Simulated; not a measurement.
# Na on Zr(0001): change of the work function, part 2 of 4

How does Na on the fcc site change the work function of Zr(0001) as the layer fills?

Plane-wave DFT, PBE, built-in PAW.

So far, work function, upper face (eV): step 2 (the clean slab) 4.17.

## Step 3: Adsorbate added, k-mesh 4×4×1, coverage 0.111 ML

System of this step: Na/Zr(0001). The cell holds 37 atoms: 36 Zr and 1 Na. Its edges and angles: a = 9.690 Å, b = 9.690 Å, c = 28.661 Å, α = 90.0°, β = 90.0°, γ = 60.0°. Vacuum lies along c.

The clean slab as it ended is repeated in the plane and the adsorbate is set on one face; the cell's size fixes the coverage, and the k-mesh shrinks with it to keep the sampling density about even. Adsorbate and upper layers relax, since the dipole depends on the height.

Contents of input.yaml:

```yaml
crystal:
  lattice:
    - [9.69, 0.0, 0.0]
    - [4.845, 8.3917861626, 0.0]
    - [0.0, 0.0, 28.6609573184]
  atoms:
    - { symbol: Zr, position: [0.2222222222, 0.2222222222, 0.3140160288] }
    - { symbol: Zr, position: [0.0, 0.0, 0.4037790808] }
    - { symbol: Zr, position: [0.2222222222, 0.2222222222, 0.4970161616] }
    - { symbol: Zr, position: [0.0, 0.0, 0.5821373683] }
    - { symbol: Zr, position: [0.2222222222, 0.5555555556, 0.3140160288] }
    - { symbol: Zr, position: [0.0, 0.3333333333, 0.4037790808] }
    - { symbol: Zr, position: [0.2222222222, 0.5555555556, 0.4970161616] }
    - { symbol: Zr, position: [0.0, 0.3333333333, 0.5821373683] }
    - { symbol: Zr, position: [0.2222222222, 0.8888888889, 0.3140160288] }
    - { symbol: Zr, position: [0.0, 0.6666666667, 0.4037790808] }
    - { symbol: Zr, position: [0.2222222222, 0.8888888889, 0.4970161616] }
    - { symbol: Zr, position: [0.0, 0.6666666667, 0.5821373683] }
    - { symbol: Zr, position: [0.5555555556, 0.2222222222, 0.3140160288] }
    - { symbol: Zr, position: [0.3333333333, 0.0, 0.4037790808] }
    - { symbol: Zr, position: [0.5555555556, 0.2222222222, 0.4970161616] }
    - { symbol: Zr, position: [0.3333333333, 0.0, 0.5821373683] }
    - { symbol: Zr, position: [0.5555555556, 0.5555555556, 0.3140160288] }
    - { symbol: Zr, position: [0.3333333333, 0.3333333333, 0.4037790808] }
    - { symbol: Zr, position: [0.5555555556, 0.5555555556, 0.4970161616] }
    - { symbol: Zr, position: [0.3333333333, 0.3333333333, 0.5821373683] }
    - { symbol: Zr, position: [0.5555555556, 0.8888888889, 0.3140160288] }
    - { symbol: Zr, position: [0.3333333333, 0.6666666667, 0.4037790808] }
    - { symbol: Zr, position: [0.5555555556, 0.8888888889, 0.4970161616] }
    - { symbol: Zr, position: [0.3333333333, 0.6666666667, 0.5821373683] }
    - { symbol: Zr, position: [0.8888888889, 0.2222222222, 0.3140160288] }
    - { symbol: Zr, position: [0.6666666667, 0.0, 0.4037790808] }
    - { symbol: Zr, position: [0.8888888889, 0.2222222222, 0.4970161616] }
    - { symbol: Zr, position: [0.6666666667, 0.0, 0.5821373683] }
    - { symbol: Zr, position: [0.8888888889, 0.5555555556, 0.3140160288] }
    - { symbol: Zr, position: [0.6666666667, 0.3333333333, 0.4037790808] }
    - { symbol: Zr, position: [0.8888888889, 0.5555555556, 0.4970161616] }
    - { symbol: Zr, position: [0.6666666667, 0.3333333333, 0.5821373683] }
    - { symbol: Zr, position: [0.8888888889, 0.8888888889, 0.3140160288] }
    - { symbol: Zr, position: [0.6666666667, 0.6666666667, 0.4037790808] }
    - { symbol: Zr, position: [0.8888888889, 0.8888888889, 0.4970161616] }
    - { symbol: Zr, position: [0.6666666667, 0.6666666667, 0.5821373683] }
    - { symbol: Na, position: [0.1111111111, 0.1111111111, 0.6859839712] }
kpoints:
  mp_grid: { grid: [4, 4, 1] }
hamiltonian:
  xc: pbe
scf:
  occupations: { method: fermi_dirac, width: 0.1 }
  convergence: { dr2_threshold: 1.0e-08 }
efield:
  axis: 3
  dipole_correction: true
  ramp_position: 0.97
  ramp_width: 0.06
relax:
  f_tol: 0.02
  max_steps: 60
  constraints:
    - { sites: [0, 1, 4, 5, 8, 9, 12, 13, 16, 17, 20, 21, 24, 25, 28, 29, 32, 33] }
output:
  write_potential: true
  write_density: true
  volumetric_format: npy
```

The run is started by

```bash
$ dft run input.yaml --threads 4 --pin off --max-ram 16384MiB --backend cpu --events-out ev --progress --plain --runs-dir out
```

Numbers of over 12 decimals in the logs are rounded to 6 here.

The program printed:

```text
[...]
Crystal: 37 atoms, lattice volume = 2330.606 Å³
Basis set: ecut = 420 eV, 45539 PW (Γ), exchange–correlation on 144×144×384 points (8 copies of the dense FFT grid, shifted against one another)
Bands: 265, of which v1, the nominal top of the filled ones, is band 221 counted from 1 (220 counted from 0)
Symmetry: 6 space group operations
[...]
k-points: 4 of 16 (time reversal used)
[...]
SCF iter   1: F=—  HF=-152089.456471 eV  |F-HF|=—  |Δ(HF+E_count)|=         —  Δρ=4.37e-3  dr2=3.37e0  ethr=1.77e-3  p=0.582 e·Å  D=4.52e-2 V/Å  ΔV_dip=-1.29 eV  dr2_dipole=7.24e-2  V_vac-E_F(+/−)=2.82/4.12 eV  ⟨swp⟩=10.0  Hψ=4970  notcnv=0
[...]
SCF iter  11: F=-152089.346371 eV  HF=-152089.346371 eV  |F-HF|=2.53e-9  |Δ(HF+E_count)|=   3.98e-8  Δρ=1.95e-7  dr2=1.65e-9  ethr=2.27e-12  p=0.510 e·Å  D=3.96e-2 V/Å  ΔV_dip=-1.14 eV  dr2_dipole=3.25e-11  V_vac-E_F(+/−)=3.05/4.19 eV  ⟨swp⟩=12.5  Hψ=9394  notcnv=0
SCF 1 converged in 11 iterations: F = -152089.346371 eV  dr2 = 1.65e-9
[...]
relax step   1: F+E_penalty+E_count = -152089.34637097 eV  Δ(F+E_penalty+E_count) = +0.000e0 eV  max|allowed force component| = 1.301e-1 eV/Å  Δτ_max = 0.0000 Å  (11 SCF iters, accepted)
[...]
SCF iter   9: F=-152089.365402 eV  HF=-152089.365402 eV  |F-HF|=9.81e-9  |Δ(HF+E_count)|=   1.25e-7  Δρ=2.97e-7  dr2=7.01e-9  ethr=2.27e-12  p=0.490 e·Å  D=3.80e-2 V/Å  ΔV_dip=-1.09 eV  dr2_dipole=5.66e-10  V_vac-E_F(+/−)=3.10/4.19 eV  ⟨swp⟩=13.5  Hψ=8930  notcnv=0
SCF 2 converged in 9 iterations: F = -152089.365402 eV  dr2 = 7.01e-9
relax step   2: F+E_penalty+E_count = -152089.36540185 eV  Δ(F+E_penalty+E_count) = -1.903e-2 eV  max|allowed force component| = 1.018e-1 eV/Å  Δτ_max = 0.0597 Å  (9 SCF iters, accepted)
SCF iter   1: F=—  HF=-152089.375881 eV  |F-HF|=—  |Δ(HF+E_count)|=         —  Δρ=4.58e-4  dr2=4.05e-2  ethr=3.75e-5  p=0.490 e·Å  D=3.80e-2 V/Å  ΔV_dip=-1.09 eV  dr2_dipole=2.45e-4  V_vac-E_F(+/−)=3.10/4.19 eV  ⟨swp⟩=2.2  Hψ=1737  notcnv=0
[...]
SCF iter   8: F=-152089.372466 eV  HF=-152089.372466 eV  |F-HF|=1.57e-8  |Δ(HF+E_count)|=   2.50e-8  Δρ=2.85e-7  dr2=5.54e-9  ethr=2.27e-12  p=0.489 e·Å  D=3.79e-2 V/Å  ΔV_dip=-1.09 eV  dr2_dipole=7.51e-10  V_vac-E_F(+/−)=3.10/4.19 eV  ⟨swp⟩=12.2  Hψ=8231  notcnv=0
SCF 3 converged in 8 iterations: F = -152089.372466 eV  dr2 = 5.54e-9
relax step   3: F+E_penalty+E_count = -152089.37246557 eV  Δ(F+E_penalty+E_count) = -7.064e-3 eV  max|allowed force component| = 4.979e-2 eV/Å  Δτ_max = 0.0188 Å  (8 SCF iters, accepted)
SCF iter   1: F=—  HF=-152089.373711 eV  |F-HF|=—  |Δ(HF+E_count)|=         —  Δρ=1.70e-4  dr2=9.54e-3  ethr=2.80e-5  p=0.489 e·Å  D=3.79e-2 V/Å  ΔV_dip=-1.09 eV  dr2_dipole=2.08e-3  V_vac-E_F(+/−)=3.10/4.19 eV  ⟨swp⟩=2.0  Hψ=1506  notcnv=0
[...]
SCF iter   7: F=-152089.373422 eV  HF=-152089.373422 eV  |F-HF|=6.96e-9  |Δ(HF+E_count)|=   2.43e-8  Δρ=2.62e-7  dr2=3.63e-9  ethr=2.27e-12  p=0.482 e·Å  D=3.74e-2 V/Å  ΔV_dip=-1.07 eV  dr2_dipole=1.44e-12  V_vac-E_F(+/−)=3.12/4.19 eV  ⟨swp⟩=11.8  Hψ=8189  notcnv=0
SCF 4 converged in 7 iterations: F = -152089.373422 eV  dr2 = 3.63e-9
relax step   4: F+E_penalty+E_count = -152089.37342242 eV  Δ(F+E_penalty+E_count) = -9.569e-4 eV  max|allowed force component| = 1.216e-2 eV/Å  Δτ_max = 0.0222 Å  (7 SCF iters, accepted)
NSCF: frozen V_eff on 4 k-points
[...]
SCF converged after 7 iterations
Free energy (F): -152089.373422 eV
[...]
Internal energy: -152087.405029 eV  (E = F + TS)
E sigma→0 (E₀):  -152088.389225 eV
Entropy (-TS):   -1.968394 eV (-53.200 meV/atom)
Fermi energy:    2.851492 eV
Dipole field:    D = 0.037425 V/Å  (p = 0.482023 e·Å, saw-weighted, corrected)
Work function:   Φ+ = 3.1170 eV   Φ− = 4.1896 eV
[...]
--- Forces (eV/Å), atoms counted from 1 ---
  atom   1  Zr    -0.00940172    -0.00542809     0.43299113
  atom   2  Zr     0.00577917     0.00333660    -0.47404327
  atom   3  Zr    -0.00289180    -0.00166958    -0.00316059
  atom   4  Zr     0.00030098     0.00017377     0.00401664
  atom   5  Zr    -0.01017744     0.00587595     0.45299155
  atom   6  Zr     0.00000000    -0.00667321    -0.47404327
  atom   7  Zr    -0.00240351     0.00138767    -0.00025388
  atom   8  Zr     0.00000000    -0.00034754     0.00401664
  atom   9  Zr     0.00000000     0.01085617     0.43299113
  atom  10  Zr     0.03560521    -0.02055668    -0.42794387
  atom  11  Zr     0.00000000     0.00333916    -0.00316059
  atom  12  Zr    -0.00670837     0.00387308     0.00426834
  atom  13  Zr    -0.00000000    -0.01175190     0.45299155
  atom  14  Zr    -0.00577917     0.00333660    -0.47404327
  atom  15  Zr    -0.00000000    -0.00277533    -0.00025388
  atom  16  Zr    -0.00030098     0.00017377     0.00401664
  atom  17  Zr     0.01017744     0.00587595     0.45299155
  atom  18  Zr     0.01620882     0.00935817    -0.42861524
  atom  19  Zr     0.00240351     0.00138767    -0.00025388
  atom  20  Zr    -0.00514888    -0.00297271     0.00146413
  atom  21  Zr    -0.00273821     0.00158091     0.44562829
  atom  22  Zr     0.00000000    -0.01871633    -0.42861524
  atom  23  Zr    -0.00281305     0.00162411    -0.00327907
  atom  24  Zr     0.00000000     0.00594542     0.00146413
  atom  25  Zr     0.00940172    -0.00542809     0.43299113
  atom  26  Zr     0.00000000     0.04111336    -0.42794387
  atom  27  Zr     0.00289180    -0.00166958    -0.00316059
  atom  28  Zr     0.00000000    -0.00774616     0.00426834
  atom  29  Zr     0.00000000    -0.00316181     0.44562829
  atom  30  Zr    -0.01620882     0.00935817    -0.42861524
  atom  31  Zr    -0.00000000    -0.00324823    -0.00327907
  atom  32  Zr     0.00514888    -0.00297271     0.00146413
  atom  33  Zr     0.00273821     0.00158091     0.44562829
  atom  34  Zr    -0.03560521    -0.02055668    -0.42794387
  atom  35  Zr     0.00281305     0.00162411    -0.00327907
  atom  36  Zr     0.00670837     0.00387308     0.00426834
  atom  37  Na     0.00000000     0.00000000    -0.01216114
  max |Σ_I F_I| component: 3.14e-5 eV/Å
--- Band table (eV) ---
  k-point 0: bands = [... 217 lower, 2.9040, 2.9194, 2.9194, 2.9587, 2.9744, 2.9810, 2.9897, 2.9897, ... 40 higher]
  k-point 1: bands = [... 217 lower, 2.7537, 2.7631, 2.8354, 2.8364, 2.8460, 2.9129, 3.0342, 3.0428, ... 40 higher]
  k-point 2: bands = [... 217 lower, 2.7363, 2.7487, 2.8651, 2.8847, 2.8884, 2.8915, 2.9176, 2.9382, ... 40 higher]
  k-point 3: bands = [... 217 lower, 2.7029, 2.7793, 2.7968, 2.8170, 2.8408, 2.8853, 2.8970, 2.9060, ... 40 higher]
--- Relaxed structure (4 steps of the walk, 4 accepted, 0 SCFs on fresh bases) ---
  F+E_penalty+E_count = -152089.37342242 eV   max|allowed force component| = 1.216e-2 eV/Å
  atoms:
    - { symbol: Zr, position: [0.222222, 0.222222, 0.314016] }
    - { symbol: Zr, position: [1.1111101403313755e-11, 1.1111101403313757e-11, 0.403779] }
    - { symbol: Zr, position: [0.223129, 0.223129, 0.496067] }
    - { symbol: Zr, position: [-4.332898925676267e-5, -4.332898925676268e-5, 0.580767] }
    - { symbol: Zr, position: [0.222222, 0.555556, 0.314016] }
    - { symbol: Zr, position: [1.1111084274872951e-11, 0.333333, 0.403779] }
    - { symbol: Zr, position: [0.221849, 0.555742, 0.497951] }
    - { symbol: Zr, position: [-4.332898925676898e-5, 0.333420, 0.580767] }
    - { symbol: Zr, position: [0.222222, 0.888889, 0.314016] }
    - { symbol: Zr, position: [-2.2222335083199596e-11, 0.666667, 0.403779] }
    - { symbol: Zr, position: [0.223129, 0.887074, 0.496067] }
    - { symbol: Zr, position: [-0.00124022, 0.667287, 0.583211] }
    - { symbol: Zr, position: [0.555556, 0.222222, 0.314016] }
    - { symbol: Zr, position: [0.333333, 1.1111101403313757e-11, 0.403779] }
    - { symbol: Zr, position: [0.555742, 0.221849, 0.497951] }
    - { symbol: Zr, position: [0.333420, -4.332898925676268e-5, 0.580767] }
    - { symbol: Zr, position: [0.555556, 0.555556, 0.314016] }
    - { symbol: Zr, position: [0.333333, 0.333333, 0.403779] }
    - { symbol: Zr, position: [0.555742, 0.555742, 0.497951] }
    - { symbol: Zr, position: [0.332349, 0.332349, 0.583445] }
    - { symbol: Zr, position: [0.555556, 0.888889, 0.314016] }
    - { symbol: Zr, position: [0.333333, 0.666667, 0.403779] }
    - { symbol: Zr, position: [0.558383, 0.887475, 0.496327] }
    - { symbol: Zr, position: [0.332349, 0.668635, 0.583445] }
    - { symbol: Zr, position: [0.888889, 0.222222, 0.314016] }
    - { symbol: Zr, position: [0.666667, -2.222223468803194e-11, 0.403779] }
    - { symbol: Zr, position: [0.887074, 0.223129, 0.496067] }
    - { symbol: Zr, position: [0.667287, -0.00124022, 0.583211] }
    - { symbol: Zr, position: [0.888889, 0.555556, 0.314016] }
    - { symbol: Zr, position: [0.666667, 0.333333, 0.403779] }
    - { symbol: Zr, position: [0.887475, 0.558383, 0.496327] }
    - { symbol: Zr, position: [0.668635, 0.332349, 0.583445] }
    - { symbol: Zr, position: [0.888889, 0.888889, 0.314016] }
    - { symbol: Zr, position: [0.666667, 0.666667, 0.403779] }
    - { symbol: Zr, position: [0.887475, 0.887475, 0.496327] }
    - { symbol: Zr, position: [0.667287, 0.667287, 0.583211] }
    - { symbol: Na, position: [0.111111, 0.111111, 0.682806] }
```

Elapsed: 9 min, on 4 threads of Arm Neoverse V1, shared host; peak memory 9.9 GiB.

Relaxation path:

```tsv
step	energy less that of the first step (eV)	largest force component (eV/Å)
1	0.0000	0.1301
2	-0.0190	0.1018
3	-0.0261	0.0498
4	-0.0271	0.0122
```

The run keeps the 6 symmetry operations that it works with, so distortions that break them were not tested.

The atoms that moved most (Å):

```tsv
atom	dx	dy	dz	length
Na37	0.000	0.000	-0.091	0.091
Zr20	-0.014	-0.008	0.037	0.041
Zr24	0.000	0.017	0.037	0.041
Zr32	0.014	-0.008	0.037	0.041
Zr4	-0.001	0.000	-0.039	0.039
Zr16	0.001	0.000	-0.039	0.039
Zr8	0.000	0.001	-0.039	0.039
Zr12	-0.009	0.005	0.031	0.032
```

The relaxed structure:

```
Zr Na
1.0
     9.69000    0.00000    0.00000
     4.84500    8.39179    0.00000
     0.00000    0.00000   28.66096
Zr Na
36 1
Direct
  0.22222 0.22222 0.31402
  0.00000 0.00000 0.40378
  0.22313 0.22313 0.49607
  0.99996 0.99996 0.58077
  0.22222 0.55556 0.31402
  0.00000 0.33333 0.40378
  0.22185 0.55574 0.49795
  0.99996 0.33342 0.58077
  0.22222 0.88889 0.31402
  0.00000 0.66667 0.40378
  0.22313 0.88707 0.49607
  0.99876 0.66729 0.58321
  0.55556 0.22222 0.31402
  0.33333 0.00000 0.40378
  0.55574 0.22185 0.49795
  0.33342 0.99996 0.58077
  0.55556 0.55556 0.31402
  0.33333 0.33333 0.40378
  0.55574 0.55574 0.49795
  0.33235 0.33235 0.58344
  0.55556 0.88889 0.31402
  0.33333 0.66667 0.40378
  0.55838 0.88748 0.49633
  0.33235 0.66863 0.58344
  0.88889 0.22222 0.31402
  0.66667 0.00000 0.40378
  0.88707 0.22313 0.49607
  0.66729 0.99876 0.58321
  0.88889 0.55556 0.31402
  0.66667 0.33333 0.40378
  0.88748 0.55838 0.49633
  0.66863 0.33235 0.58344
  0.88889 0.88889 0.31402
  0.66667 0.66667 0.40378
  0.88748 0.88748 0.49633
  0.66729 0.66729 0.58321
  0.11111 0.11111 0.68281
```

Numbers from this step:

| Property | Result |
| --- | --- |
| energy at zero smearing | -152088.3892 eV |
| work function, upper face | 3.117 eV |
| work function, lower face | 4.190 eV |
| dipole along the normal | 0.4820 e·Å |
| step between the vacuum levels | -1.073 eV |

Running mean over 2.573 Å of the planar mean; the ramp of the sawtooth is left out. Electron's electrostatic potential energy less the Fermi level against z:

```tsv
z (Å)	electron's electrostatic potential energy less the Fermi level (eV)
4	4.19
5	4.16
6	3.93
7	2.14
8	-5.12
9	-8.44
10	-8.32
11	-8.29
12	-8.17
13	-7.66
14	-8.26
15	-8.94
16	-8.95
17	-8.15
18	-2.79
19	2.28
20	2.82
21	2.97
22	3.10
23	3.11
24	3.12
25	3.12
```

The relaxation took 4 steps and lowered the energy by 0.027 eV; the largest force on the free atoms ends at 0.012 eV/Å.

The covered face has 3.12 eV, -1.05 eV against the clean one; the bare back face has moved by +0.01 eV, a measure of how thin the slab is.

[end of part 2 of 4]

[Logs are printed without paths, hosts, clocks, repeated set-up lines and the standing remarks that a program may print on its own settings, such as how far it seeks lower states.]

[Hosts, paths, dates, database ids (printed as entryN), source tags and the programs' standing remarks are cut or masked in the printed files.]

[Maps of the electrostatic potential energy from the program leave out the sawtooth potential of an applied field or a dipole correction, so their vacuum need not be flat; planar profiles and work functions include it.]
